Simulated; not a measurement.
# CuPt in the L11 ordering: electron–phonon coupling and resistivity

How good a conductor is CuPt in the L11 ordering when only phonons scatter, and how much computing does the answer need?

Calculated with an electronic-structure code; DFT PBEsol, scalar-relativistic, plane waves, PAW, in the first sound run; inputs show where later runs differ.

The structure was built from a prototype and need not be the compound's stable phase.

## (1) Set-up

Symmetry: R-3m, No. 166, trigonal system. Conventional cell: a = 2.667 Å, b = 2.667 Å, c = 13.064 Å, α = 90.00°, β = 90.00°, γ = 120.00°. Cu has 6 Cu at 2.67 Å and 6 Pt at 2.67 Å nearest. Pt has 6 Pt at 2.67 Å and 6 Cu at 2.67 Å nearest. Farther neighbours are not listed.

Structure file:

```cif
data_structure
_symmetry_space_group_name_H-M 'P 1'
_symmetry_Int_Tables_number 1
_cell_length_a 4.6190
_cell_length_b 4.6190
_cell_length_c 4.6190
_cell_angle_alpha 33.557
_cell_angle_beta 33.557
_cell_angle_gamma 33.557
_cell_volume 26.82
loop_
_atom_site_label
_atom_site_type_symbol
_atom_site_fract_x
_atom_site_fract_y
_atom_site_fract_z
_atom_site_occupancy
Cu1 Cu 0.00000 0.00000 0.00000 1
Pt2 Pt 0.50000 0.50000 0.50000 1
```

## (2) Relaxation

The structure is brought to rest under this functional.

The input, input.yaml:

```yaml
crystal:
  lattice:
    - [3.77137, 1.88569, 1.88569]
    - [1.88569, 3.77137, 1.88569]
    - [1.88569, 1.88569, 3.77137]
  atoms:
    - { symbol: Cu, position: [0.0, 0.0, 0.0] }
    - { symbol: Pt, position: [0.5, 0.5, 0.5] }
kpoints:
  mp_grid: { grid: [12, 12, 12] }
hamiltonian:
  xc: pbesol
scf:
  occupations: { method: gaussian, width: 0.1 }
output:
  forces: true
  stress: true
  eigenvalues: true
relax:
  adjacent_minimum: "off"
  f_tol: 0.005
  max_steps: 80
  cell: { stress_tol: 0.05 }
```

The run is started by

```
dft run input.yaml --threads 4 --pin off --max-ram 8192MiB --backend cpu --events-out ev --progress --plain --runs-dir out
```

Numbers of over 12 decimals in the logs are rounded to 6 here.

What it wrote:

```text
basis.fft_grid_basis auto: the FFT boxes are laid along the combinations [[1, 0, -1], [0, 1, -1], [0, 0, 1]] of the cell's own vectors, 2.667, 2.667 and 4.619 Å long. The dense box has 18×18×32 points. Along the cell's own vectors, as sized, it would have 32×32×32, 3.16 times as many. Of the 12 symmetry operations that the crystal satisfies within crystal.symmetry.tolerance (time reversal apart; of a slab, those that [...]
Engine: dft, aarch64-unknown-linux-gnu
Pseudopotentials: kind: paw
Pseudopotential: Cu, paw, valence charge 19, recommended cutoff 420 eV (normal), Cu.paw
Pseudopotential: Pt, paw, valence charge 18, recommended cutoff 420 eV (normal), Pt.paw
Functional definition: PBEsol
  exchange = pbesol_x
  correlation = pbesol_c
Crystal: 2 atoms, lattice volume = 26.820 Å³
Basis set: ecut = 420 eV, 525 PW (Γ), FFT grids on a1−a3, a2−a3, a3, exchange–correlation on 36×36×64 points (8 copies of the dense FFT grid, shifted against one another)
Bands: 23, of which v1, the nominal top of the filled ones, is band 19 counted from 1 (18 counted from 0)
Symmetry: 12 space group operations
Space group: R-3m (ITA 166), of the structure as read, at distance tolerance 3.0e-5 Å
k-points: 189 of 1728
Non-local potential: Cu, projectors of the file, l = 0: 3, l = 1: 2, l = 2: 3, l = 3: 1
Non-local potential: Pt, projectors of the file, l = 0: 3, l = 1: 2, l = 2: 2, l = 3: 1
PAW form: soft (Blöchl's): semilocal exchange-correlation on the pseudo side does not see the compensation charge
PAW frozen core: Cu, regenerated for the run's functional, and the local potential with it (the file was generated under x = pbe(κ = 0.804, μ = 0.219515), c = pbe(β = 0.066725))
PAW frozen core: Pt, regenerated for the run's functional, and the local potential with it (the file was generated under x = pbe(κ = 0.804, μ = 0.219515), c = pbe(β = 0.066725))
PAW one-centre angular grid: Cu, 590 points (default); XC on 64 Gauss nodes
PAW one-centre angular grid: Pt, 590 points (default); XC on 64 Gauss nodes
Initial density: superposition of atomic densities (neutral atoms: chi_scale 0, normalization atom), corrected by the library's trained network
Initial wavefunctions: pseudopotential atomic-orbital guess
Functional: x = pbesol(κ = 0.804, μ = 0.123457), c = pbesol(β = 0.046)
SCF iter   1: F=—  HF=-18972.906036 eV  |F-HF|=—  |Δ(HF+E_count)|=         —  Δρ=1.27e-2  dr2=4.62e-2  ethr=1.77e-3  ⟨swp⟩=5.0  Hψ=16593  notcnv=0
preconditioner: auto → none  [metal: Δε(μ)=0.038 eV  Ē_g=10.824 eV  σ=0.100 eV  W_gap=0.21  n_scr=8 (ndim 8)  ℏωp=32.9 eV  f_vac=0.000  D(μ)=0.47/eV (n_scr^D=2)  sad-step TF]
SCF iter   2: F=—  HF=-18972.900684 eV  |F-HF|=—  |Δ(HF+E_count)|=   5.35e-3  Δρ=7.84e-3  dr2=3.33e-2  ethr=1.25e-4  ⟨swp⟩=2.2  Hψ=7678  notcnv=0  defer=44
SCF iter   3: F=—  HF=-18972.894433 eV  |F-HF|=—  |Δ(HF+E_count)|=   6.25e-3  Δρ=2.34e-3  dr2=2.75e-3  ethr=8.99e-5  ⟨swp⟩=1.1  Hψ=4281  notcnv=0  defer=44
SCF iter   4: F=—  HF=-18972.893902 eV  |F-HF|=—  |Δ(HF+E_count)|=   5.31e-4  Δρ=4.91e-4  dr2=5.40e-5  ethr=7.43e-6  ⟨swp⟩=1.5  Hψ=4761  notcnv=0  defer=44
SCF iter   5: F=—  HF=-18972.893886 eV  |F-HF|=—  |Δ(HF+E_count)|=   1.60e-5  Δρ=1.03e-4  dr2=7.20e-7  ethr=1.46e-7  ⟨swp⟩=2.1  Hψ=6576  notcnv=0  defer=47
SCF iter   6: F=-18972.893886 eV  HF=-18972.893886 eV  |F-HF|=7.79e-9  |Δ(HF+E_count)|=   3.30e-7  Δρ=1.78e-5  dr2=3.03e-8  ethr=2.70e-10  ⟨swp⟩=6.4  Hψ=19306  notcnv=0
SCF 1 converged in 6 iterations: F = -18972.893886 eV  dr2 = 3.03e-8
  greatest PAW one-centre occupation: 1.000 electrons in one spin orbital (limit 2), on the Cu atom at site 0 (counted from 0), in its partial waves of l = 0
relax step   1: F+E_penalty+E_count = -18972.89388623 eV  Δ(F+E_penalty+E_count) = +0.000e0 eV  max|allowed force component| = 4.712e-28 eV/Å  Δτ_max = 0.0000 Å  P = +0.380 GPa  Ω = 26.820 Å³  (6 SCF iters, dr2 threshold 1.00e-7 eV, accepted)
Crystal: 2 atoms, lattice volume = 26.876 Å³
Basis set: ecut = 420 eV, 537 PW (Γ), FFT grids on a1−a3, a2−a3, a3, exchange–correlation on 36×36×64 points (8 copies of the dense FFT grid, shifted against one another)
Initial density: handed on by an earlier stage of this run
Initial wavefunctions: those handed on with the density
iter 1 solved again at ethr=8.14e-7 eV; its pass at ethr=3.10e-3 eV (dr2=3.01e-4 eV) is discarded
SCF iter   1: F=—  HF=-18972.905035 eV  |F-HF|=—  |Δ(HF+E_count)|=         —  Δρ=2.03e-3  dr2=2.59e-4  ethr=8.14e-7  ⟨swp⟩=2.4  Hψ=26098  notcnv=0
preconditioner: auto → Kerker (q_TF=auto, 2.878 Å⁻¹)  [metal: Δε(μ)=0.056 eV  Ē_g=10.824 eV  σ=0.100 eV  W_gap=0.31  n_scr=14 (ndim 8)  ℏωp=32.8 eV  f_vac=0.000  D(μ)=0.60/eV (n_scr^D=2)]
SCF iter   2: F=—  HF=-18972.905009 eV  |F-HF|=—  |Δ(HF+E_count)|=   2.61e-5  Δρ=1.12e-3  dr2=8.40e-5  ethr=7.00e-7  ⟨swp⟩=1.0  Hψ=4347  notcnv=0
SCF iter   3: F=—  HF=-18972.905001 eV  |F-HF|=—  |Δ(HF+E_count)|=   7.72e-6  Δρ=1.51e-4  dr2=4.73e-6  ethr=2.27e-7  ⟨swp⟩=1.3  Hψ=5308  notcnv=0
SCF iter   4: F=—  HF=-18972.905001 eV  |F-HF|=—  |Δ(HF+E_count)|=   5.14e-7  Δρ=1.09e-4  dr2=2.39e-6  ethr=1.28e-8  ⟨swp⟩=2.0  Hψ=7160  notcnv=0
iter 5 did not close the SCF: its close was put off for the readings that it lacked (scf_convergence_deferred on its scf_iter line)
SCF iter   5: F=-18972.905000 eV  HF=-18972.905000 eV  |F-HF|=1.13e-7  |Δ(HF+E_count)|=   5.29e-7  Δρ=1.94e-5  dr2=1.47e-7  ethr=6.47e-9  ⟨swp⟩=2.0  Hψ=5377  notcnv=0
SCF iter   6: F=-18972.905000 eV  HF=-18972.905000 eV  |F-HF|=9.51e-9  |Δ(HF+E_count)|=   3.80e-8  Δρ=3.76e-6  dr2=1.16e-8  ethr=3.96e-10  ⟨swp⟩=2.6  Hψ=16128  notcnv=0
SCF 2 converged in 6 iterations: F = -18972.905000 eV  dr2 = 1.16e-8
relax step   2: F+E_penalty+E_count = -18972.90500013 eV  Δ(F+E_penalty+E_count) = -1.111e-2 eV  max|allowed force component| = 1.515e-28 eV/Å  Δτ_max = 0.0000 Å  P = -0.697 GPa  Ω = 26.876 Å³  energy of the carried Pulay correction = -5.855e-5 eV  (6 SCF iters, dr2 threshold 2.00e-7 eV, accepted)
Crystal: 2 atoms, lattice volume = 26.708 Å³
iter 1 solved again at ethr=8.64e-7 eV; its pass at ethr=3.10e-3 eV (dr2=3.20e-4 eV) is discarded
SCF iter   1: F=—  HF=-18972.905481 eV  |F-HF|=—  |Δ(HF+E_count)|=         —  Δρ=1.28e-3  dr2=3.08e-4  ethr=8.64e-7  ⟨swp⟩=3.2  Hψ=23708  notcnv=0
preconditioner: auto → Kerker (q_TF=auto, 2.881 Å⁻¹)  [metal: Δε(μ)=0.058 eV  Ē_g=10.875 eV  σ=0.100 eV  W_gap=0.32  n_scr=14 (ndim 8)  ℏωp=32.9 eV  f_vac=0.000  D(μ)=0.67/eV (n_scr^D=2)]
SCF iter   2: F=—  HF=-18972.905425 eV  |F-HF|=—  |Δ(HF+E_count)|=   5.56e-5  Δρ=4.82e-4  dr2=7.51e-5  ethr=8.34e-7  ⟨swp⟩=2.4  Hψ=5804  notcnv=0
SCF iter   3: F=—  HF=-18972.905406 eV  |F-HF|=—  |Δ(HF+E_count)|=   1.92e-5  Δρ=2.34e-4  dr2=1.45e-5  ethr=2.03e-7  ⟨swp⟩=1.3  Hψ=4780  notcnv=0
SCF iter   4: F=—  HF=-18972.905403 eV  |F-HF|=—  |Δ(HF+E_count)|=   2.71e-6  Δρ=9.09e-5  dr2=3.33e-6  ethr=3.91e-8  ⟨swp⟩=2.0  Hψ=5427  notcnv=0
SCF iter   5: F=—  HF=-18972.905403 eV  |F-HF|=—  |Δ(HF+E_count)|=   5.57e-7  Δρ=2.67e-5  dr2=3.74e-7  ethr=9.00e-9  ⟨swp⟩=1.1  Hψ=4362  notcnv=0
SCF iter   6: F=-18972.905403 eV  HF=-18972.905403 eV  |F-HF|=2.13e-8  |Δ(HF+E_count)|=   9.24e-9  Δρ=6.23e-6  dr2=1.93e-8  ethr=5.41e-10  ⟨swp⟩=4.1  Hψ=15065  notcnv=0
SCF 3 converged in 6 iterations: F = -18972.905403 eV  dr2 = 1.93e-8
relax step   3: F+E_penalty+E_count = -18972.90540276 eV  Δ(F+E_penalty+E_count) = -4.026e-4 eV  max|allowed force component| = 1.515e-28 eV/Å  Δτ_max = 0.0000 Å  P = +0.672 GPa  Ω = 26.708 Å³  energy of the carried Pulay correction = +2.938e-5 eV  (6 SCF iters, dr2 threshold 2.00e-7 eV, accepted)
[...]
relax step   4: F+E_penalty+E_count = -18972.90552558 eV  Δ(F+E_penalty+E_count) = -1.228e-4 eV  max|allowed force component| = 2.903e-28 eV/Å  Δτ_max = 0.0000 Å  P = +0.011 GPa  Ω = 26.785 Å³  energy of the carried Pulay correction = -1.319e-5 eV  (6 SCF iters, dr2 threshold 2.00e-7 eV, accepted)
Initial wavefunctions: pseudopotential atomic-orbital guess (no wavefunctions were taken with the density)
iter 1 solved again at ethr=9.08e-9 eV; its pass at ethr=3.10e-3 eV (dr2=3.36e-6 eV) is discarded
SCF iter   1: F=—  HF=-18972.905508 eV  |F-HF|=—  |Δ(HF+E_count)|=         —  Δρ=1.27e-4  dr2=1.56e-7  ethr=9.08e-9  ⟨swp⟩=3.6  Hψ=29485  notcnv=0
preconditioner: auto → Kerker (q_TF=auto, 2.879 Å⁻¹)  [metal: Δε(μ)=0.057 eV  Ē_g=10.853 eV  σ=0.100 eV  W_gap=0.31  n_scr=14 (ndim 8)  ℏωp=32.9 eV  f_vac=0.000  D(μ)=0.67/eV (n_scr^D=2)]
SCF iter   2: F=—  HF=-18972.905508 eV  |F-HF|=—  |Δ(HF+E_count)|=   1.40e-7  Δρ=6.52e-5  dr2=5.11e-8  ethr=4.21e-10  ⟨swp⟩=1.1  Hψ=4470  notcnv=0
SCF iter   3: F=—  HF=-18972.905508 eV  |F-HF|=—  |Δ(HF+E_count)|=   4.78e-7  Δρ=5.85e-6  dr2=3.33e-9  ethr=1.38e-10  ⟨swp⟩=2.0  Hψ=7559  notcnv=0
SCF iter   4: F=—  HF=-18972.905508 eV  |F-HF|=—  |Δ(HF+E_count)|=  2.51e-10  Δρ=1.24e-6  dr2=4.15e-10  ethr=9.00e-12  ⟨swp⟩=2.0  Hψ=7431  notcnv=0
SCF iter   5: F=—  HF=-18972.905508 eV  |F-HF|=—  |Δ(HF+E_count)|=  9.46e-11  Δρ=5.63e-7  dr2=7.24e-11  ethr=1.12e-12  ⟨swp⟩=2.1  Hψ=5322  notcnv=0
SCF iter   6: F=-18972.905508 eV  HF=-18972.905508 eV  |F-HF|=3.64e-12  |Δ(HF+E_count)|=  1.09e-11  Δρ=1.51e-7  dr2=8.66e-12  ethr=1.00e-12  ⟨swp⟩=5.0  Hψ=18510  notcnv=0
SCF 5 converged in 6 iterations: F = -18972.905508 eV  dr2 = 8.66e-12
relax step   5: F+E_penalty+E_count = -18972.90550828 eV  Δ(F+E_penalty+E_count) = +1.730e-5 eV  max|allowed force component| = 2.019e-28 eV/Å  Δτ_max = 0.0000 Å  P = +0.010 GPa  Ω = 26.785 Å³  stress off target by 1.67e-2 GPa  SCF on the basis re-selected at this cell (its energy is not comparable with the rows above)  (6 SCF iters)
basis re-selected at this cell: Δ(F+E_penalty+E_count) = +1.730e-5 eV, ΔP = -0.001 GPa vs the last step (what re-selecting the basis moved, of the pressure what is left beyond the Pulay correction that the steps carried, after the strain that the cell walked since its last selection, with what the two solves' SCF thresholds leave and, on support functions, any second-order correction that the steps lacked; it is no m [...]
SCF converged after 6 iterations
Free energy (F): -18972.905508 eV
Harris-Foulkes:  -18972.905508 eV  (|F-HF|=3.64e-12)
Internal energy: -18972.902161 eV  (E = F + TS)
E sigma→0 (E₀):  -18972.903834 eV
Entropy (-TS):   -0.003348 eV (-1.674 meV/atom)
Fermi energy:    20.354906 eV
--- Per-component energies (eV) ---
  E_band       = -468.324158
  E_kinetic    = 939.179476
  E_local      = -5598.710753  (includes V_loc(G=0)·N_el)
  E_nonlocal   = 597.435348
  E_hartree    = 2378.881798
  E_xc         = -349.706554
  E_vxc        = -418.246863  (∫ρ·V_xc dr)
  E_paw        = -10945.473402  (= ΣΔE_a)
  E_vpaw       = -745.745285  (= ΣTr[D̂ρ^β])
  E_aug_tail   = 0.000427  (compensation charges beyond the density's cutoff)
  E_ewald      = -5995.001686
  E_core_change = 0.493183  (= ΣΔE_core)
  E_smearing   = -0.003348  (= −TS)
  E_closure    = 0.000000  (closes the sum)
  Σ components = -18972.905508   (vs F -18972.905508, Δ=0.00e0)
--- Forces (eV/Å), atoms counted from 1 ---
  atom   1  Cu    -0.00000000    -0.00000000    -0.00000000
  atom   2  Pt     0.00000000     0.00000000     0.00000000
  max |Σ_I F_I| component: 2.69e-28 eV/Å
--- Stress (GPa, compression-positive) ---
        0.009873      -0.006787      -0.006787
       -0.006787       0.009873      -0.006787
       -0.006787      -0.006787       0.009873
  P = ⅓ Tr σ = 0.0099 GPa (0.099 kbar)
--- Band table (eV; the first three rows and the last of 189) ---
  k-point 0: bands = [... 15 lower, 18.5381, 18.5381, 19.9160, 19.9243, 19.9243, 26.0099, 35.6332, 38.7928]
  k-point 1: bands = [... 15 lower, 18.4470, 18.5615, 18.6945, 19.8511, 21.3836, 26.0748, 35.9738, 37.6786]
  k-point 2: bands = [... 15 lower, 17.8991, 18.3448, 18.6561, 19.6519, 22.8289, 26.3895, 34.3208, 37.1436]
  k-point 188: bands = [... 15 lower, 17.8896, 18.4315, 18.4315, 19.2311, 19.2311, 32.4619, 35.8021, 36.0605]
--- Relaxed structure (4 steps of the walk, 4 accepted, 1 SCFs on fresh bases) ---
  F+E_penalty+E_count = -18972.90550828 eV   max|allowed force component| = 2.019e-28 eV/Å   (the final SCF, on the basis selected at the relaxed cell)
  cell:  # Å, volume = 26.7854 Å³
    - [3.733064, 1.829506, 1.829506]
    - [1.829506, 3.733064, 1.829506]
    - [1.829506, 1.829506, 3.733064]
  atoms:
    - { symbol: Cu, position: [0, 0, 0] }
    - { symbol: Pt, position: [0.5, 0.5, 0.500000] }
```

Elapsed: 9.2 s, on 4 threads of Arm Neoverse V1, shared host; peak memory 0.43 GiB; 34 s of CPU time.

Step by step:

```tsv
step	energy less that of the first step (eV)	largest force component (eV/Å)	pressure (GPa)	volume (Å³)
1	0.0000	0.0000	0.38	26.82
2	-0.0111	0.0000	-0.70	26.88
3	-0.0115	0.0000	0.67	26.71
4	-0.0116	0.0000	0.01	26.79
5*	-0.0116	0.0000	0.01	26.79
```

Relaxation steps marked * repeat the geometry before them on a plane-wave basis chosen anew for their cell, so energy and pressure can jump there.

Forces are held to the 12 operations that the run works with; a distortion that breaks them can't arise in this run.

```tsv
conventional cell, symmetrised	before	after	change
a (Å)	2.667	2.692	+0.9 %
b (Å)	2.667	2.692	+0.9 %
c (Å)	13.064	12.803	-2.0 %
volume (Å³/atom)	13.41	13.39	-0.1 %
```

The relaxed structure:

```
Cu Pt
1.0
     3.73306    1.82951    1.82951
     1.82951    3.73306    1.82951
     1.82951    1.82951    3.73306
Cu Pt
1 1
Direct
  0.00000 0.00000 0.00000
  0.50000 0.50000 0.50000
```

This step gave:

```yaml
pressure: 0.009873 GPa
volume_per_atom: 13.39 Å³
metallic_on_mesh: yes
gap_on_the_k_mesh: 0 eV
```

The largest force is now zero by symmetry and the largest stress component 0.0099 GPa.

## (3) Tight relaxation

No force is left; the cell is relaxed once more with another smearing and tight thresholds.

input.yaml, the sections that differ from step 2:

```yaml
crystal:
  lattice:
    - [3.7330635722, 1.8295058928, 1.8295058928]
    - [1.8295058928, 3.7330635722, 1.8295058928]
    - [1.8295058928, 1.8295058928, 3.7330635722]
  atoms:
    - { symbol: Cu, position: [0.0, 0.0, 0.0] }
    - { symbol: Pt, position: [0.5, 0.5, 0.5] }
scf:
  occupations: { method: methfessel_paxton, width: 0.2 }
relax:
  adjacent_minimum: "off"
  f_tol: 0.001
  max_steps: 60
  cell: { stress_tol: 0.01 }
# kpoints, hamiltonian, output: as in step 2
```

What it wrote:

```text
[the first part of the log is left out]
  E_xc         = -349.706998
  E_vxc        = -418.247474  (∫ρ·V_xc dr)
  E_paw        = -10945.483258  (= ΣΔE_a)
  E_vpaw       = -745.762299  (= ΣTr[D̂ρ^β])
  E_aug_tail   = 0.000427  (compensation charges beyond the density's cutoff)
  E_ewald      = -5995.088462
  E_core_change = 0.493183  (= ΣΔE_core)
  E_smearing   = 0.001152  (= −TS)
  E_closure    = -0.000000  (closes the sum)
  Σ components = -18972.903559   (vs F -18972.903559, Δ=0.00e0)
[...]
--- Stress (GPa, compression-positive) ---
        0.005605      -0.000001      -0.000001
       -0.000001       0.005605      -0.000001
       -0.000001      -0.000001       0.005605
  P = ⅓ Tr σ = 0.0056 GPa (0.056 kbar)
--- Band table (eV; the first three rows and the last of 189) ---
[...]
--- Relaxed structure (3 steps of the walk, 3 accepted, 1 SCFs on fresh bases) ---
[...]
cell:  # Å, volume = 26.7841 Å³
    - [3.732642, 1.828929, 1.828929]
    - [1.828929, 3.732642, 1.828929]
    - [1.828929, 1.828929, 3.732642]
  atoms:
    - { symbol: Cu, position: [0, 0, 0] }
    - { symbol: Pt, position: [0.5, 0.5, 0.500000] }
```

It took 6.9 s on 4 threads; peak memory 0.42 GiB.

Little changed from the start: no atom moved by 0.005 Å and no cell edge by 0.1 %.

This step gave:

* pressure: 0.005605 GPa

The largest force is now zero by symmetry and the largest stress component 0.0056 GPa, small enough for phonons.

(Continued in part 2 of 4.)

[Logs are printed without paths, hosts, clocks, repeated set-up lines and the standing remarks that a program may print on its own settings, such as how far it seeks lower states.]

[Hosts, paths, dates, database ids (printed as entryN), source tags and the programs' standing remarks are cut or masked in the printed files.]
